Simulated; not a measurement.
# Simulated STM of Fe monolayer on Co(0001), started ferromagnetic, part 3 of 3

Aim: Tersoff-Hamann images and vacuum spectra of Fe monolayer on Co(0001), started ferromagnetic.

Plane-wave DFT, PBE, built-in PAW (the session's first sound run).

So far, work function, upper face (eV): step 2 (relaxing the slab) 4.89; step 3 (images and spectra) 4.87.

**4. The same run with other settings**

Level of this step: plane-wave DFT, PBE, built-in PAW; Tersoff-Hamann images.

A run with a changed input: it repeats the earlier run that gave the images with kpoints.mp_grid.grid from [18, 30, 1] to [4, 7, 1]; its output block differs too.

input.yaml

```yaml
crystal:
  lattice:
    - [5.02, 0.0, 0.0]
    - [1.255, 2.1737237635, 0.0]
    - [0.0, 0.0, 25.14244]
  atoms:
    - { symbol: Co, position: [0.0, 0.0, 0.3380737908], spin: 1.7 }
    - { symbol: Co, position: [0.5, 0.0, 0.3380737908], spin: 1.7 }
    - { symbol: Co, position: [0.33333333, 0.66666667, 0.4190368954], spin: 1.7 }
    - { symbol: Co, position: [0.83333333, 0.66666667, 0.4190368954], spin: 1.7 }
    - { symbol: Co, position: [-0.0005222922, 0.0009795734, 0.4996175656], spin: 1.7 }
    - { symbol: Co, position: [0.4994777078, 0.0009795734, 0.4996175656], spin: 1.7 }
    - { symbol: Co, position: [0.3328281225, 0.6674904989, 0.5785827537], spin: 1.7 }
    - { symbol: Co, position: [0.8328281225, 0.6674904989, 0.5785827537], spin: 1.7 }
    - { symbol: Fe, position: [-0.0004070271, 0.0008394855, 0.6618137941], spin: 3.0 }
    - { symbol: Fe, position: [0.4995929729, 0.0008394855, 0.6618137941], spin: 3.0 }
magnetization:
  spin_polarized: true
kpoints:
  mp_grid: { grid: [4, 7, 1] }
hamiltonian:
  xc: pbe
scf:
  occupations: { method: fermi_dirac, width: 0.05 }
  convergence: { dr2_threshold: 1.0e-09 }
  n_extra_bands: 22
efield:
  axis: 3
  dipole_correction: true
  ramp_position: 0.97
  ramp_width: 0.06
output:
  band_densities: [{ e_range: [-1.0, 0] }, { e_range: [0, 1.0] }]
  write_potential: true
  write_density: true
  volumetric_format: npy
```

The run is started by

```console
$ dft run input.yaml --threads 4 --pin off --max-ram 12288MiB --backend cpu --events-out ev --progress --plain --runs-dir out
```

Numbers of over 12 decimals in the logs are rounded to 6 here.

Output:

```text
[...]
Crystal: 10 atoms, lattice volume = 274.357 Å³
Basis set: ecut = 420 eV, 5391 PW (Γ)
Bands: 106, of which v1, the nominal top of the filled ones, is band 84 counted from 1 (83 counted from 0)
Symmetry: 2 space group operations
k-points: 15 of 28 (time reversal used)
[...]
Starting moments: Σ|m| = 19.6 μB on 10 of 10 sites
[...]
SCF iter   1: F=—  HF=-49962.657360 eV  |F-HF|=—  |Δ(HF+E_count)|=         —  Δρ=5.85e-2 (↑2.02e-2 ↓5.85e-2)  dr2=1.57e1  dr2_m=2.77e0  M=19.553 μB ∫|m|=20.036 μB  β_m=1.00  ethr=3.10e-3  p=-0.000 e·Å  D=-1.32e-6 V/Å  ΔV_dip=0.00 eV  dr2_dipole=1.06e-1  V_vac-E_F(+/−)=7.47/7.47 eV  ⟨swp⟩=8.8  Hψ=15221  notcnv=0  defer=14
[...]
SCF iter  20: F=-49966.844907 eV  HF=-49966.844907 eV  |F-HF|=7.13e-10  |Δ(HF+E_count)|=  1.46e-11  Δρ=1.26e-7 (↑9.65e-8 ↓1.26e-7)  dr2=1.63e-10  dr2_m=5.48e-12  M=18.446 μB ∫|m|=20.032 μB  ethr=1.00e-12  p=0.003 e·Å  D=1.67e-3 V/Å  ΔV_dip=-0.04 eV  dr2_dipole=4.05e-11  V_vac-E_F(+/−)=4.89/4.93 eV  ⟨swp⟩=10.4  Hψ=12445  notcnv=0
SCF 1 converged in 20 iterations: F = -49966.844907 eV  dr2 = 1.63e-10
[...]
SCF converged after 20 iterations
Magnetization: 18.4460 μB (93.2230 up, 74.7770 down)
Absolute magnetization: 20.0372 μB (∫|ρ↑−ρ↓|, with the PAW one-centre terms)
[...]
Per-site moments (μB) at R_I (Å): [(1.819612, 1.030734), (1.819612, 1.030734), (1.759439, 1.026994), (1.759439, 1.026994), (1.692620, 1.013842), (1.692620, 1.013842), (1.725117, 1.013842), (1.725117, 1.013842), (2.537023, 1.035375), (2.537023, 1.035375)]
Free energy (F): -49966.844907 eV
[...]
Internal energy: -49966.756585 eV  (E = F + TS)
E sigma→0 (E₀):  -49966.800746 eV
Entropy (-TS):   -0.088322 eV (-8.832 meV/atom)
Fermi energy:    4.624739 eV
Dipole field:    D = 0.001677 V/Å  (p = 0.002543 e·Å, saw-weighted, corrected)
Work function:   Φ+ = 4.8873 eV   Φ− = 4.9294 eV
[...]
--- Band table (eV; the first three rows and the last of 30) ---
  k-point 0 ↑: bands = [... 80 lower, 3.4886, 3.4924, 3.5778, 3.6488, 3.6499, 3.7336, 3.8043, 3.8051, ... 18 higher]
  k-point 1 ↑: bands = [... 80 lower, 3.0432, 3.1204, 3.2608, 3.4004, 3.4160, 3.4590, 3.5391, 3.6623, ... 18 higher]
  k-point 2 ↑: bands = [... 80 lower, 3.2032, 3.2233, 3.2886, 3.3498, 3.4592, 3.6415, 3.6592, 3.7178, ... 18 higher]
  k-point 14 ↓: bands = [... 80 lower, 5.4192, 5.5635, 5.6687, 5.7215, 5.7514, 5.7608, 5.9265, 5.9692, ... 18 higher]
--- Band densities, each state counted as filled ---
  window                                       electrons  max residual (eV)  cut levels
  e_range: [-1, 0]                  8.357143 + 11.678571             3.6e-6           0
  e_range: [0, 1]                    1.857143 + 9.750000             4.6e-4           0
```

The job ended after 91 s (4 threads of Arm Neoverse V1, shared host; peak memory 1.5 GiB; 5.9 min of CPU time).

```csv
quantity,this run,earlier run,difference
"work function, upper face (eV)",4.887,4.869,0.018
"work function, lower face (eV)",4.929,4.985,-0.056
dipole along the normal (e·Å),0.002543,0.007014,-0.0045
total moment (μB),18.45,18.60,-0.15
decay constant at -1 V (Å⁻¹),1.171,1.185,-0.013
"corrugation at -1 V, setpoint from 3.5 Å (Å)",0.01019,0.01203,-0.0018
"corrugation at -1 V, setpoint from 3.5 Å, polarised tip (Å)",0.002800,0.002787,1.2e-5
decay constant at +1 V (Å⁻¹),1.117,1.104,0.012
"corrugation at +1 V, setpoint from 3.5 Å (Å)",0.001560,7.39e-4,8.2e-4
```

What moves beyond 0.01 in its unit (for the dipole 0.5 % and 5e-5 e·Å, for corrugations under 0.1 Å a tenth of their size): dipole along the normal (-0.00447 e·Å), total moment (-0.152 μB), work function, lower face (-0.0559 eV), work function, upper face (+0.0182 eV) and decay constant at -1 V (-0.0134 Å⁻¹), among others.

The change shows in the results, which are not taken further.

**5. A changed input**

Another changed input: it repeats the earlier run that gave the images with kpoints.mp_grid.grid from [18, 30, 1] to [22, 38, 1] and kpoints.mp_grid.shift to [0.5, 0.5, 0.0]; its output block differs too.

Edit input.yaml of step 4 so:

```diff
@@ -19,3 +19,3 @@
 kpoints:
-  mp_grid: { grid: [4, 7, 1] }
+  mp_grid: { grid: [22, 38, 1], shift: [0.5, 0.5, 0.0] }
 hamiltonian:
```

Output:

```text
[...]
Crystal: 10 atoms, lattice volume = 274.357 Å³
Basis set: ecut = 420 eV, 5391 PW (Γ)
Bands: 106, of which v1, the nominal top of the filled ones, is band 84 counted from 1 (83 counted from 0)
Symmetry: 2 space group operations
k-points: 418 of 836 (time reversal used)
[...]
Starting moments: Σ|m| = 19.6 μB on 10 of 10 sites
[...]
SCF iter   1: F=—  HF=-49962.674054 eV  |F-HF|=—  |Δ(HF+E_count)|=         —  Δρ=5.74e-2 (↑2.02e-2 ↓5.74e-2)  dr2=1.53e1  dr2_m=2.60e0  M=19.389 μB ∫|m|=19.877 μB  β_m=1.00  ethr=3.10e-3  p=-0.000 e·Å  D=-1.32e-6 V/Å  ΔV_dip=0.00 eV  dr2_dipole=1.68e-1  V_vac-E_F(+/−)=7.49/7.49 eV  ⟨swp⟩=16.3  Hψ=460417  notcnv=0  defer=987
[...]
SCF iter  32: F=-49966.875472 eV  HF=-49966.875472 eV  |F-HF|=5.09e-11  |Δ(HF+E_count)|=  2.91e-10  Δρ=2.99e-7 (↑2.56e-7 ↓2.99e-7)  dr2=5.32e-10  dr2_m=1.92e-12  M=18.592 μB ∫|m|=20.140 μB  ethr=1.00e-12  p=0.007 e·Å  D=4.62e-3 V/Å  ΔV_dip=-0.12 eV  dr2_dipole=3.06e-11  V_vac-E_F(+/−)=4.87/4.99 eV  ⟨swp⟩=2.3  Hψ=239010  notcnv=0
SCF 1 converged in 32 iterations: F = -49966.875472 eV  dr2 = 5.32e-10
[...]
SCF converged after 32 iterations
the last check of whether an eigenvalue changes by more than its tolerance under the output density was not made (no_room)
Magnetization: 18.5918 μB (93.2959 up, 74.7041 down)
Absolute magnetization: 20.1443 μB (∫|ρ↑−ρ↓|, with the PAW one-centre terms)
[...]
Per-site moments (μB) at R_I (Å): [(1.822350, 1.030734), (1.822350, 1.030734), (1.740050, 1.026994), (1.740050, 1.026994), (1.686440, 1.013842), (1.686440, 1.013842), (1.733267, 1.013842), (1.733267, 1.013842), (2.606157, 1.035375), (2.606157, 1.035375)]
Free energy (F): -49966.875472 eV
[...]
Internal energy: -49966.790268 eV  (E = F + TS)
E sigma→0 (E₀):  -49966.832870 eV
Entropy (-TS):   -0.085204 eV (-8.520 meV/atom)
Fermi energy:    4.609659 eV
Dipole field:    D = 0.004631 V/Å  (p = 0.007021 e·Å, saw-weighted, corrected)
Work function:   Φ+ = 4.8692 eV   Φ− = 4.9856 eV
[...]
--- Band table (eV; the first three rows and the last of 836) ---
  k-point 0 ↑: bands = [... 80 lower, 3.4738, 3.4766, 3.5641, 3.6161, 3.6359, 3.7138, 3.7316, 3.7778, ... 18 higher]
  k-point 1 ↑: bands = [... 80 lower, 3.4257, 3.4745, 3.5215, 3.5453, 3.6348, 3.6424, 3.6683, 3.7797, ... 18 higher]
  k-point 2 ↑: bands = [... 80 lower, 3.3478, 3.3544, 3.4705, 3.4915, 3.5610, 3.6383, 3.6883, 3.7404, ... 18 higher]
  k-point 417 ↓: bands = [... 80 lower, 4.8774, 4.9241, 5.0597, 5.0885, 5.0889, 5.1251, 5.3851, 5.3927, ... 18 higher]
--- Band densities, each state counted as filled ---
  window                                       electrons  max residual (eV)  cut levels
  e_range: [-1, 0]                  8.368421 + 11.887560             4.1e-6           0
  e_range: [0, 1]                   1.619617 + 10.055024             4.9e-4           0
```

Run time: 61 min. Hardware: 4 threads; peak memory 11 GiB.

This step gave:

```yaml
energy_at_zero_smearing: -49966.8329 eV
total_moment: 18.59 μB
work_function_lower_face: 4.986 eV
dipole_along_the_normal: 0.007021 e·Å
step_between_the_vacuum_levels: -0.1164 eV
```

Tip height over the top atom over a1 and a2. Constant current at the density 1.670e-04 e/Å^3, sample bias -1 V.

Values in Å, 12 rows by 16 columns, each cell a mean:
```
3.492 3.494 3.497 3.500 3.503 3.502 3.499 3.495 3.492 3.494 3.497 3.500 3.503 3.502 3.499 3.495
3.494 3.494 3.497 3.500 3.503 3.503 3.500 3.497 3.494 3.494 3.497 3.500 3.503 3.503 3.500 3.497
3.497 3.496 3.497 3.500 3.503 3.503 3.503 3.500 3.497 3.496 3.497 3.500 3.503 3.503 3.503 3.500
3.499 3.498 3.499 3.501 3.503 3.504 3.503 3.502 3.499 3.498 3.499 3.501 3.503 3.504 3.503 3.502
3.502 3.501 3.501 3.502 3.503 3.503 3.504 3.503 3.502 3.501 3.501 3.502 3.503 3.503 3.504 3.503
3.503 3.502 3.502 3.502 3.503 3.503 3.503 3.503 3.503 3.502 3.502 3.502 3.503 3.503 3.503 3.503
3.502 3.503 3.503 3.503 3.502 3.502 3.501 3.502 3.502 3.503 3.503 3.503 3.502 3.502 3.501 3.502
3.501 3.502 3.503 3.503 3.502 3.501 3.500 3.500 3.501 3.502 3.503 3.503 3.502 3.501 3.500 3.500
3.498 3.500 3.502 3.503 3.502 3.500 3.498 3.496 3.498 3.500 3.502 3.503 3.502 3.500 3.498 3.496
3.496 3.498 3.501 3.503 3.502 3.500 3.497 3.495 3.496 3.498 3.501 3.503 3.502 3.500 3.497 3.495
3.493 3.496 3.500 3.502 3.502 3.500 3.496 3.493 3.493 3.496 3.500 3.502 3.502 3.500 3.496 3.493
3.492 3.494 3.498 3.501 3.502 3.500 3.497 3.493 3.492 3.494 3.498 3.501 3.502 3.500 3.497 3.493
```
Columns: a1 from 0 to 0.944; rows upwards: a2 from 0 to 0.944.

The tip height over the top atom is 3.50 Å all over the map of a1 and a2.

The tip height over the top atom is 3.5 Å all over the map of a1 and a2.

The tip height over the top atom is 3.50 Å all over the map of a1 and a2.

```csv
quantity,this run,earlier run,difference
"work function, upper face (eV)",4.869,4.869,1.3e-4
"work function, lower face (eV)",4.986,4.985,2.5e-4
dipole along the normal (e·Å),0.007021,0.007014,7.5e-6
total moment (μB),18.59,18.60,-0.0066
decay constant at -1 V (Å⁻¹),1.185,1.185,5.3e-4
"corrugation at -1 V, setpoint from 3.5 Å (Å)",0.01221,0.01203,1.7e-4
"corrugation at -1 V, setpoint from 3.5 Å, polarised tip (Å)",0.002808,0.002787,2.1e-5
decay constant at +1 V (Å⁻¹),1.104,1.104,-3.6e-4
"corrugation at +1 V, setpoint from 3.5 Å (Å)",7.43e-4,7.39e-4,4.3e-6
```

Nothing in the table moves by 0.01 in its unit (for the dipole 0.5 % and 5e-5 e·Å). The run took 32 SCF cycles against 29.

**6. Outcome**

* work function: 4.87 eV
* filled states, sample bias -0.3 V, setpoint the mean density at 3.5 Å: corrugation 0.011 Å, highest over Co
* filled states, sample bias -1 V, setpoint the mean density at 3.5 Å: corrugation 0.012 Å, highest over Co
* filled states, sample bias -2 V, setpoint the mean density at 3.5 Å: corrugation 0.0077 Å, too flat to name a site
* empty states, sample bias +0.3 V, setpoint the mean density at 3.5 Å: corrugation 0.0045 Å, too flat to name a site
* empty states, sample bias +1 V, setpoint the mean density at 3.5 Å: corrugation 7.4e-4 Å, too flat to name a site
* empty states, sample bias +2 V, setpoint the mean density at 3.5 Å: corrugation 0.012 Å, highest over Fe

The images are almost flat: the corrugation stays under 0.02 Å. Between 3 and 5 Å the density falls as exp(−2κz) with κ from 1.07 to 1.23 Å⁻¹, so the current drops by a factor of 8.5 to 12 per ångström. The Tersoff-Hamann model takes an s-wave tip and leaves out forces between tip and sample. The in-plane cell was held at the value typed in, not relaxed. The magnetic order is the one reached from the typed start; other orders were not compared.

[Logs are printed without paths, hosts, clocks, repeated set-up lines and the standing remarks that a program may print on its own settings, such as how far it seeks lower states.]

[Hosts, paths, dates, database ids (printed as entryN), source tags and the programs' standing remarks are cut or masked in the printed files.]
